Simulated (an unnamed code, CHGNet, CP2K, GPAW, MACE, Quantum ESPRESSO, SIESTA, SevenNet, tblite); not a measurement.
## Random packing of Ge16S84 (at. %) (83 atoms): runs against a plane-wave reference

Density of this cell: 2.44 g/cm³. The cell holds 83 atoms: 13 Ge and 70 S. Cell: a = 12.944 Å, b = 12.944 Å, c = 12.944 Å, α = 90.0°, β = 90.0°, γ = 90.0°. 83 atoms (13 Ge, 70 S) packed at random in a cube at 2.44 g/cm³ and pushed apart as soft spheres; a start for melting by ab initio MD, not an equilibrated structure. Then every atom was moved at random, 0.03 Å r.m.s. a Cartesian component.

Geometry: as built.

The reference, a calculation:

- method: Kohn-Sham DFT, PBE, PAW, plane waves (unnamed code); cutoff 420 eV, Γ point, fermi-dirac smearing of 0.05 eV; PAW set soft_2
- r.m.s. force component: 0.8084 eV/Å
- longest force: 3.012 eV/Å
- pressure: -6.789 GPa
- SCF cycles: 10
- time: 28 s on 4 threads of Intel Xeon Platinum 8259CL at 2.50GHz (Skylake/Cascade Lake), shared host
- CPU time: 1.7 min

Runs, in no order:
A. GPAW PBE, LCAO szp(dzp), h 0.2 Å: Kohn-Sham DFT, PBE, PAW, atomic orbitals (szp(dzp))
B. GPAW PBE, LCAO dzp, h 0.28 Å: Kohn-Sham DFT, PBE, PAW, atomic orbitals (dzp)
C. CP2K PBE, DZVP-MOLOPT-SR, 350/50 Ry, diagonalisation: Kohn-Sham DFT, PBE, GTH-PBE pseudopotentials, Gaussian and plane waves, DZVP-MOLOPT-SR-GTH, diagonalisation
D. SIESTA PBE, DZP, shift 0.01 Ry, mesh 300 Ry: Kohn-Sham DFT, PBE, PseudoDojo 0.4.1 norm-conserving pseudopotentials (converted to PSML), numerical atomic orbitals (DZP), diagonalisation
E. QE PBE, sssp-1.3.0-efficiency, 45/360 Ry: Kohn-Sham DFT, PBE, SSSP efficiency 1.3.0 pseudopotentials, plane waves

**Question.** Rank the runs by how far their forces lie from the reference's, least first.

E, C, B, D, A.

```
                                                    run  Δ force, r.m.s. (meV/Å)  share of r.m.s. force (%)
            E. QE PBE, sssp-1.3.0-efficiency, 45/360 Ry                     3.08                      0.381
C. CP2K PBE, DZVP-MOLOPT-SR, 350/50 Ry, diagonalisation                     55.4                       6.85
                        B. GPAW PBE, LCAO dzp, h 0.28 Å                      125                       15.5
         D. SIESTA PBE, DZP, shift 0.01 Ry, mesh 300 Ry                      180                       22.3
                    A. GPAW PBE, LCAO szp(dzp), h 0.2 Å                      292                       36.2
```

The electronic-structure runs sample only Γ, in a cell whose shortest periodic width is 13 Å, which is coarse for a cell with partly filled levels.

[Logs are printed without paths, hosts, clocks, repeated set-up lines and the standing remarks that a program may print on its own settings, such as how far it seeks lower states.]

[Hosts, paths, dates, database ids (printed as entryN), source tags and the programs' standing remarks are cut or masked in the printed files.]

[This study's Quantum ESPRESSO runs used version 7.5.]
